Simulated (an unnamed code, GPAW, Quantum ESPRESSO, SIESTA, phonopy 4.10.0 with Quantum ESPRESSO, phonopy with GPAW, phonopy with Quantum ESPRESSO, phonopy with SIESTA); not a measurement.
## InH (Fm-3m): phonons from several programs

Wanted: supercells of InH (Fm-3m) of one size, with several sources of forces.

Calculated with Quantum ESPRESSO 7.5; DFT LDA, plane waves, GBRV ultrasoft pseudopotentials (first level).

The structure was built from a prototype and need not be the compound's stable phase.

### Step 1. Starting point

The structure is cubic, space group Fm-3m (No. 225). The conventional cell has a = 5.400 Å, b = 5.400 Å, c = 5.400 Å, α = 90.00°, β = 90.00°, γ = 90.00°. In has 6 H at 2.70 Å nearest. H has 6 In at 2.70 Å nearest. Farther neighbours are not listed.

### Step 2. A probe with smearing

A cheap run with smearing and empty bands tells whether the crystal has a gap, which sets the smearing width and the k meshes later on.

This step: DFT LDA, scalar-relativistic, plane waves, PAW; PAW set soft_1 (unnamed code).

input.yaml reads:

```yaml
crystal:
  lattice:
    - [0.0, 2.7, 2.7]
    - [2.7, 0.0, 2.7]
    - [2.7, 2.7, 0.0]
  atoms:
    - { symbol: In, position: [0.0, 0.0, 0.0] }
    - { symbol: H, position: [0.5, 0.5, 0.5] }
kpoints:
  mp_grid: { grid: [6, 6, 6] }
hamiltonian:
  xc: lda
  pseudopotentials: { kind: paw, paw: { folder: soft_1 }, xc_functional: pbe }
scf:
  occupations: { method: gaussian, width: 0.1 }
output:
  forces: true
  stress: true
  eigenvalues: true
```

Started as:

```console
$ dft run input.yaml --threads 4 --pin off --max-ram 9216MiB --backend cpu --events-out ev --progress --plain --runs-dir out
```

Numbers of over 12 decimals in the logs are rounded to 6 here.

The program printed:

```text
Engine: dft, aarch64-unknown-linux-gnu
Pseudopotentials: kind: paw
Pseudopotential: In, paw, valence charge 13, recommended cutoff 420 eV (normal), soft_1/In.paw
Pseudopotential: H, paw, valence charge 1, recommended cutoff 420 eV (normal), soft_1/H.paw
Functional definition: SPW92
  exchange = slater_x
  correlation = pw_c
Crystal: 2 atoms, lattice volume = 39.366 Å³
Basis set: ecut = 420 eV, 749 PW (Γ)
Bands: 11, of which v1, the nominal top of the filled ones, is band 7 counted from 1 (6 counted from 0)
Symmetry: 48 space group operations
Space group: Fm-3m (ITA 225), of the structure as read, at distance tolerance 3.4e-5 Å
k-points: 16 of 216
Non-local potential: In, projectors of the file, l = 0: 2, l = 1: 2, l = 2: 2, l = 3: 1
Non-local potential: H, projectors of the file, l = 0: 2, l = 1: 1
PAW form: soft (Blöchl's): semilocal exchange-correlation on the pseudo side does not see the compensation charge
[...]
E_ewald      = -1076.986295
  E_core_change = 0.284535  (= ΣΔE_core)
  E_smearing   = -0.008024  (= −TS)
  E_closure    = -0.000000  (closes the sum)
  Σ components = -5471.614448   (vs F -5471.614448, Δ=0.00e0)
--- Forces (eV/Å), atoms counted from 1 ---
  atom   1  In     0.00000000    -0.00000000     0.00000000
  atom   2  H      0.00000000    -0.00000000     0.00000000
  max |Σ_I F_I| component: 3.71e-30 eV/Å
--- Stress (GPa, compression-positive) ---
       -7.050258      -0.000000       0.000000
        0.000000      -7.050258       0.000000
       -0.000000       0.000000      -7.050258
  P = ⅓ Tr σ = -7.0503 GPa (-70.503 kbar)
--- Band table (eV; the first three rows and the last of 16) ---
  k-point 0: bands = [... 3 lower, -8.4937, -8.4937, -2.5903, 8.3850, 12.4300, 12.4300, 12.4300, 16.2989]
  k-point 1: bands = [... 3 lower, -8.4922, -8.4922, -2.1536, 7.0712, 11.2043, 12.0616, 12.0616, 15.5179]
  k-point 2: bands = [... 3 lower, -8.4642, -8.4642, -0.8419, 4.1523, 10.1292, 11.5723, 11.5723, 15.0539]
  k-point 15: bands = [... 3 lower, -8.4663, -8.4324, 2.2511, 3.8173, 4.9357, 6.7139, 10.9255, 14.7365]
[key lines of the parts left out:]
SCF converged after 7 iterations
Free energy (F): -5471.614448 eV
Fermi energy:    5.643640 eV
```

Run time: 0.31 s. Hardware: 4 threads of Arm Neoverse V2, shared host; peak memory 0.25 GiB.

Numbers from this step:

| Item | Value |
| --- | --- |
| pressure | -7.050 GPa |
| volume per atom | 19.68 Å³ |
| gap on the k-mesh | 0 eV |

No gap opens on this mesh, so smearing is kept; the start stands at -7.1 GPa.

### Step 3. Relaxing the cell, Quantum ESPRESSO LDA

A level has its own equilibrium cell, which is sought here; levels that aren't relaxed below take the first one's cell. Plane waves with GBRV ultrasoft potentials: the basis doesn't move with the atoms and converges with the cutoff.

This step: DFT LDA, plane waves, GBRV ultrasoft pseudopotentials (Quantum ESPRESSO 7.5).

relax.py reads:

```python
import os
import numpy as np
from ase.io import read, write
from ase.calculators.espresso import Espresso, EspressoProfile
from ase.constraints import FixSymmetry
from ase.optimize import BFGS
from ase.filters import FrechetCellFilter

def calculator(label):
    return Espresso(profile=EspressoProfile(command='mpirun -n 4 pw.x -nk 4', pseudo_dir=os.path.abspath('pseudo')), directory=label,
                    pseudopotentials={'In': 'In.upf', 'H': 'H.upf'}, kpts=(14, 14, 14),
                    input_data=dict(ecutwfc=54.0, ecutrho=324.0, occupations='smearing', smearing='fd', degauss=0.00735, conv_thr=1e-10,
                                    mixing_beta=0.7, electron_maxstep=200, tprnfor=True, tstress=True))

atoms = read('POSCAR')
atoms.set_constraint(FixSymmetry(atoms, symprec=1e-3))
atoms.calc = calculator('relax')
opt = BFGS(FrechetCellFilter(atoms), trajectory='relax.traj')
if not opt.run(fmax=0.002, steps=80):
    raise RuntimeError('relaxation not converged')
print('cell', atoms.cell.cellpar().round(4), 'volume per atom', round(atoms.get_volume() / len(atoms), 4))
```

POSCAR reads:

```
In H 
 1.0000000000000000
     0.0000000000000000    2.7000000000000002    2.7000000000000002
     2.7000000000000002    0.0000000000000000    2.7000000000000002
     2.7000000000000002    2.7000000000000002    0.0000000000000000
 In  H  
   1   1
Direct
  0.0000000000000000  0.0000000000000000 -0.0000000000000000
  0.5000000000000000  0.5000000000000000  0.5000000000000000
```

Started as:

```console
$ python relax.py
```

The program printed:

```text
[clock times left out]
Step          Energy          fmax
BFGS:    0    -1825.560038        0.846136
BFGS:    1    -1825.590038        0.820940
BFGS:    2    -1825.887124        0.046884
BFGS:    3    -1825.887224        0.031244
BFGS:    4    -1825.887488        0.000637
cell [ 3.4217  3.4217  3.4217 60.     60.     60.    ] volume per atom 14.1642
```

Relaxation path:

| step | energy less that of the first step (eV) | volume (Å³) |
| --- | --- | --- |
| 1 | 0.0000 | 39.37 |
| 2 | -0.0300 | 38.66 |
| 3 | -0.3271 | 28.64 |
| 4 | -0.3272 | 28.12 |
| 5 | -0.3274 | 28.33 |

| conventional cell, symmetrised | before | after | change |
| --- | --- | --- | --- |
| a (Å) | 5.400 | 4.839 | -10.4 % |
| b (Å) | 5.400 | 4.839 | -10.4 % |
| c (Å) | 5.400 | 4.839 | -10.4 % |
| volume (Å³/atom) | 19.68 | 14.16 | -28.0 % |

The relaxed structure:

```
In H
1.0
     0.00000    2.41953    2.41953
     2.41953    0.00000    2.41953
     2.41953    2.41953    0.00000
In H
1 1
Direct
  0.00000 0.00000 0.00000
  0.50000 0.50000 0.50000
```

Numbers from this step:

| Quantity | Value |
| --- | --- |
| volume per atom | 14.16 Å³ |

The cutoff is raised for this step, since the stress converges more slowly than the forces and a low one would shrink the cell.

### Step 4. Displaced cells, Quantum ESPRESSO LDA (own cell)

Moving one atom of a 2×2×2 supercell by 0.02 Å and reading all forces gives a row of force constants; symmetry keeps the number of cells small.

forces.py reads:

```python
import os
import numpy as np
from ase.io import read, write
from ase.calculators.espresso import Espresso, EspressoProfile
from glob import glob

def calculator(label):
    return Espresso(profile=EspressoProfile(command='mpirun -n 4 pw.x -nk 4', pseudo_dir=os.path.abspath('pseudo')), directory=label,
                    pseudopotentials={'In': 'In.upf', 'H': 'H.upf'}, kpts=(6, 6, 6),
                    input_data=dict(ecutwfc=40.0, ecutrho=240.0, occupations='smearing', smearing='fd', degauss=0.00735, conv_thr=1e-10,
                                    mixing_beta=0.7, electron_maxstep=200, tprnfor=True, tstress=False))

forces = []
for name in sorted(glob('POSCAR-*')):
    atoms = read(name, format='vasp')
    atoms.calc = calculator(name.replace('POSCAR', 'disp'))
    forces.append(atoms.get_forces())
    print(name, 'energy', round(atoms.get_potential_energy(), 6), 'eV  largest force', round(float(abs(forces[-1]).max()), 5), 'eV/A', flush=True)
np.save('forces.npy', np.array(forces))
```

POSCAR reads:

```
In H 
 1.0000000000000000
     0.0000000000000000    2.4195298000000007    2.4195298000000003
     2.4195298000000003    0.0000000000000000    2.4195298000000007
     2.4195298000000003    2.4195298000000007    0.0000000000000000
 In  H  
   1   1
Direct
  0.0000000000000000  0.0000000000000000  0.0000000000000000
  0.4999999999999999  0.5000000000000000  0.5000000000000001
```

displace.py reads:

```python
import phonopy
from phonopy.interface.calculator import read_crystal_structure, write_supercells_with_displacements

cell, info = read_crystal_structure('POSCAR', interface_mode='vasp')
ph = phonopy.Phonopy(cell, supercell_matrix=[2, 2, 2], primitive_matrix='P')
ph.generate_displacements(distance=0.02)
write_supercells_with_displacements('vasp', ph.supercell, ph.supercells_with_displacements)
ph.save('phonopy_disp.yaml')
print(len(ph.supercells_with_displacements), 'displaced supercells of', len(ph.supercell), 'atoms')
```

Started as:

```console
$ python displace.py
$ python forces.py
```

The program printed:

```text
POSCAR-001 energy -14606.701194 eV  largest force 0.02782 eV/A
POSCAR-002 energy -14606.701775 eV  largest force 0.01379 eV/A
```

The largest force components lie between 0.014 and 0.028 eV/Å. The forces are taken at 40 Ry, well under the cutoff of the relaxation, so they carry a larger basis error.

### Step 5. From forces to phonons, Quantum ESPRESSO LDA (own cell)

Forces over shifts give the constants, symmetry fills in the rest, and the drift of the forces is removed so that the acoustic modes vanish at Γ. Only wavevectors that fit the supercell are exact.

phonons.py reads:

```python
import numpy as np
import phonopy

ph = phonopy.load('phonopy_disp.yaml', produce_fc=False, is_nac=False)
f = np.load('forces.npy')
ph.forces = f - f.mean(axis=1, keepdims=True)
ph.produce_force_constants()
ph.symmetrize_force_constants()
ph.run_mesh([2, 2, 2], is_gamma_center=True)
for q, w, x in zip(ph.mesh.qpoints, ph.mesh.weights, ph.mesh.frequencies):
    print('q', np.round(q, 4), 'weight', w, 'THz', np.round(x, 3))
ph.run_mesh([15, 15, 15], is_gamma_center=True)
ph.run_thermal_properties(temperatures=[100, 300], cutoff_frequency=0.05)
for t, F, S, C in zip(*ph.thermal_properties.thermal_properties):
    print(f'T {t:.0f} K  F {F:.3f} kJ/mol  S {S:.3f} J/K/mol  Cv {C:.3f} J/K/mol')
```

Started as:

```console
$ python phonons.py
```

The program printed:

```text
q [0. 0. 0.] weight 1 THz [-7.461 -7.461 -7.461 -0.    -0.     0.   ]
q [-0.5  0.   0. ] weight 4 THz [-23.293   0.389   0.389   3.495   5.099   5.099]
q [-0.5 -0.5  0. ] weight 3 THz [-26.997 -15.068 -15.068   2.192   2.192   3.026]
T 100 K  F -0.253 kJ/mol  S 28.731 J/K/mol  Cv 22.031 J/K/mol
T 300 K  F -8.978 kJ/mol  S 54.228 J/K/mol  Cv 23.817 J/K/mol
```

Worked out from the results:

| Item | Value |
| --- | --- |
| share of modes beyond 3i cm⁻¹ on the dense interpolated mesh | 0.5088 |
| lowest frequency on the path | -900.5 cm⁻¹ |
| highest optical zone-centre mode (no LO-TO term) | -248.9 cm⁻¹ |
| lowest optical zone-centre mode | -248.9 cm⁻¹ |
| lowest mode on the q mesh (acoustic ones at the zone centre apart) | -900.5 cm⁻¹ |

No LO-TO term; unit eigenvectors of the mass-weighted matrix. Modes at Γ, with each element's share of the kinetic energy (negative means imaginary):

| mode | frequency (cm⁻¹) | symmetry | In % | H % |
| --- | --- | --- | --- | --- |
| 1 | -248.9 | T1u | 1 | 99 |
| 2 | -248.9 | T1u | 1 | 99 |
| 3 | -248.9 | T1u | 1 | 99 |
| 4 | 0.0 | T1u | 99 | 1 |
| 5 | 0.0 | T1u | 99 | 1 |
| 6 | 0.0 | T1u | 99 | 1 |

Displacements in mode 1 (-248.9 cm⁻¹), the largest set to 1:
```
In1  0.00  0.00 -0.01
H2   0.00 -0.01  1.00
```

Frequencies (cm⁻¹) at each irreducible wavevector; negative means imaginary. Frequencies by wavevector:

| q (fractions) | star | mode 1 | mode 2 | mode 3 | mode 4 | mode 5 | mode 6 |
| --- | --- | --- | --- | --- | --- | --- | --- |
| 0 0 0 | 1 | -248.9 | -248.9 | -248.9 | 0 | 0 | 0 |
| -0.5 0 0 | 4 | -777 | 12.98 | 12.98 | 116.6 | 170.1 | 170.1 |
| -0.5 -0.5 0 | 3 | -900.5 | -502.6 | -502.6 | 73.13 | 73.13 | 100.9 |

Phonopy, no LO-TO term. The phonon branches at the labelled points (cm⁻¹):

| point | branch 1 | branch 2 | branch 3 | branch 4 | branch 5 | branch 6 |
| --- | --- | --- | --- | --- | --- | --- |
| Γ | -249 | -249 | -249 | 0 | 0 | 0 |
| halfway | -618 | -321 | -321 | 47 | 47 | 70 |
| X | -900 | -503 | -503 | 73 | 73 | 101 |
| halfway | -868 | -536 | -475 | 69 | 77 | 99 |
| U | -775 | -608 | -398 | 58 | 87 | 93 |
| jump to K | -775 | -608 | -398 | 58 | 87 | 93 |
| halfway | -606 | -349 | -91 | -9 | 52 | 84 |
| Γ | -249 | -249 | -249 | 0 | 0 | 0 |
| halfway | -577 | -128 | -128 | -9 | -9 | 81 |
| L | -777 | 13 | 13 | 117 | 170 | 170 |
| halfway | -746 | -474 | -262 | 40 | 63 | 107 |
| W | -691 | -691 | -445 | 67 | 87 | 87 |
| halfway | -838 | -554 | -475 | 71 | 77 | 97 |
| X | -900 | -503 | -503 | 73 | 73 | 101 |

The phonon branches as a text plot (rows in cm⁻¹):

```
    148 |                                       ****
    103 |        ****************            ********************
     59 |    ***********************     **** *     *************
     14 |*****               ***  ********   *********
    -31 |                       *****     ***       *
    -75 |                       *            *     *
   -120 |                      * *          *
   -164 |                     *   *        *
   -209 |                    *     **    **         **
   -254 |*****                    *******             *
   -298 |  *  *             *    *      *
   -343 |      **         **    *   *                  *
   -388 |   *    *                 *     *           *  *
   -432 |         *      *     *          *              ****
   -477 |    *     ** ***     *   *                   *      ***
   -521 |     *      ***                   *                  ***
   -566 |               *    *   *          *                *
   -611 |      *         *      *                      *    *
   -655 |                 ******             *          ** *
   -700 |       *         **                  *         ****
   -744 |        *                             **    ***
   -789 |                *                       ****       *
   -834 |         *     *                                    *
   -878 |          *****                                      ***
         Γ           X  U|K            Γ         L        W     X
```

The phonon density of states has structure finer than the step of the table below, so its rows give means over 25 cm⁻¹, whole bins alone (the curve runs from -908 to 184 cm⁻¹). Peaks (cm⁻¹: height): H -742.8: 0.00838, -358.5: 0.00532, -248.7: 0.00635, -180.1: 0.00408, 108.2: 0.0012; In 60.1: 0.0341, 94.5: 0.0345.

Phonopy on the run's constants, 21x21x21 mesh, Gaussian sigma 7.8 cm-1. The phonon density of states by wavenumber; means over each step; values in 1/cm⁻¹/cell:

| wavenumber (cm⁻¹) | H | In |
| --- | --- | --- |
| -875 | 6.5e-4 | 0 |
| -850 | 9.9e-4 | 0 |
| -825 | 0.00137 | 0 |
| -800 | 0.00181 | 0 |
| -775 | 0.00395 | 0 |
| -750 | 0.00781 | 0 |
| -725 | 0.00690 | 0 |
| -700 | 0.00492 | 0 |
| -675 | 0.00335 | 0 |
| -650 | 0.00276 | 0 |
| -625 | 0.00289 | 0 |
| -600 | 0.00320 | 0 |
| -575 | 0.00308 | 0 |
| -550 | 0.00327 | 0 |
| -525 | 0.00345 | 0 |
| -500 | 0.00337 | 1.9e-6 |
| -475 | 0.00380 | 1.0e-5 |
| -450 | 0.00470 | 1.0e-5 |
| -425 | 0.00470 | 1.0e-5 |
| -400 | 0.00440 | 1.0e-5 |
| -375 | 0.00463 | 1.0e-5 |
| -350 | 0.00455 | 1.0e-5 |
| -325 | 0.00407 | 1.0e-5 |
| -300 | 0.00408 | 1.0e-5 |
| -275 | 0.00431 | 1.0e-5 |
| -250 | 0.00581 | 1.5e-5 |
| -225 | 0.00354 | 1.0e-5 |
| -200 | 0.00310 | 1.4e-5 |
| -175 | 0.00356 | 2.0e-5 |
| -150 | 0.00232 | 2.2e-5 |
| -125 | 0.00203 | 3.3e-5 |
| -100 | 0.00134 | 4.7e-5 |
| -75 | 0.00106 | 8.9e-5 |
| -50 | 5.2e-4 | 1.5e-4 |
| -25 | 1.9e-4 | 0.00250 |
| 0 | 1.0e-4 | 0.00684 |
| 25 | 2.0e-4 | 0.0175 |
| 50 | 4.2e-4 | 0.0304 |
| 75 | 5.4e-4 | 0.0306 |
| 100 | 9.1e-4 | 0.0278 |
| 125 | 6.5e-4 | 0.00387 |
| 150 | 4.0e-4 | 1.1e-5 |

The thermal lines of the log leave the imaginary modes out and are not taken as results.

The lowest mode on the 2×2×2 mesh, acoustic ones at Γ apart, is imaginary, 901i cm⁻¹.

### Step 6. The level's own cell, GPAW LDA

A level has its own equilibrium cell, which is sought here; levels that aren't relaxed below take the first one's cell. Plane waves don't move with the atoms and converge with the cutoff; the PAW setups add fixed atomic parts.

This step: DFT LDA, scalar-relativistic, plane waves, GPAW PAW setups (GPAW 26.7.0).

relax.py reads:

```python
import os
import numpy as np
from ase.io import read, write
from gpaw import GPAW, PW, FermiDirac
from ase.constraints import FixSymmetry
from ase.optimize import BFGS
from ase.filters import FrechetCellFilter

def calculator(label):
    return GPAW(mode=PW(850), xc='LDA', kpts={'size': (16, 16, 16), 'gamma': True}, occupations=FermiDirac(0.1),
                convergence={'forces': 1e-4, 'density': 1e-7}, maxiter=200, txt=label + '.txt')

atoms = read('POSCAR')
atoms.set_constraint(FixSymmetry(atoms, symprec=1e-3))
atoms.calc = calculator('relax')
opt = BFGS(FrechetCellFilter(atoms), trajectory='relax.traj')
if not opt.run(fmax=0.002, steps=80):
    raise RuntimeError('relaxation not converged')
print('cell', atoms.cell.cellpar().round(4), 'volume per atom', round(atoms.get_volume() / len(atoms), 4))
```

POSCAR is that of step 4.

Started as:

```console
$ mpirun -n 4 gpaw python relax.py
```

The program printed:

```text
[clock times left out]
Step          Energy          fmax
BFGS:    0       -6.083700        0.008032
BFGS:    1       -6.083701        0.007270
BFGS:    2       -6.083709        0.000025
cell [ 3.4197  3.4197  3.4197 60.     60.     60.    ] volume per atom 14.1385
cell [ 3.4197  3.4197  3.4197 60.     60.     60.    ] volume per atom 14.1385
cell [ 3.4197  3.4197  3.4197 60.     60.     60.    ] volume per atom 14.1385
cell [ 3.4197  3.4197  3.4197 60.     60.     60.    ] volume per atom 14.1385
```

Little changed from the start: no atom moved by 0.005 Å and no cell edge by 0.1 %.

Worked out from the results:

```yaml
volume_per_atom: 14.14 Å³
```

Its volume is 0.2 % below that of the first level. The cutoff is raised for this step, since the stress converges more slowly than the forces and a low one would shrink the cell.

### Step 7. Forces on displaced supercells, GPAW LDA (own cell)

forces.py reads:

```python
import os
import numpy as np
from ase.io import read, write
from gpaw import GPAW, PW, FermiDirac
from glob import glob
from ase.parallel import parprint, world

def calculator(label):
    return GPAW(mode=PW(650), xc='LDA', kpts={'size': (7, 7, 7), 'gamma': True}, occupations=FermiDirac(0.1),
                convergence={'forces': 1e-4, 'density': 1e-7}, maxiter=200, txt=label + '.txt')

forces = []
for name in sorted(glob('POSCAR-*')):
    atoms = read(name, format='vasp')
    atoms.calc = calculator(name.replace('POSCAR', 'disp'))
    forces.append(atoms.get_forces())
    parprint(name, 'energy', round(atoms.get_potential_energy(), 6), 'eV  largest force', round(float(abs(forces[-1]).max()), 5), 'eV/A', flush=True)
if world.rank == 0:
    np.save('forces.npy', np.array(forces))
```

POSCAR reads:

```
In H 
 1.0000000000000000
     0.0000000000000000    2.4180667000000007    2.4180667000000007
     2.4180667000000007    0.0000000000000000    2.4180667000000007
     2.4180667000000007    2.4180667000000007    0.0000000000000000
 In  H  
   1   1
Direct
  0.0000000000000000  0.0000000000000000 -0.0000000000000000
  0.5000000000000000  0.5000000000000000  0.5000000000000000
```

displace.py is that of step 4.

Started as:

```console
$ python displace.py
$ mpirun -n 4 gpaw python forces.py
```

The program printed:

```text
POSCAR-001 energy -48.582369 eV  largest force 0.026 eV/A
POSCAR-002 energy -48.58296 eV  largest force 0.01592 eV/A
```

Worked out from the results:

- net force left over, by displaced cell: 0, 0 eV/Å

The largest force components lie between 0.016 and 0.026 eV/Å. The forces are taken at 650 eV, well under the cutoff of the relaxation, so they carry a larger basis error.

(Continued in part 2 of 3.)

[Host names and launcher messages were left out of these logs when they were recorded.]

[Logs are printed without paths, hosts, clocks, repeated set-up lines and the standing remarks that a program may print on its own settings, such as how far it seeks lower states.]

[Hosts, paths, dates, database ids (printed as entryN), source tags and the programs' standing remarks are cut or masked in the printed files.]
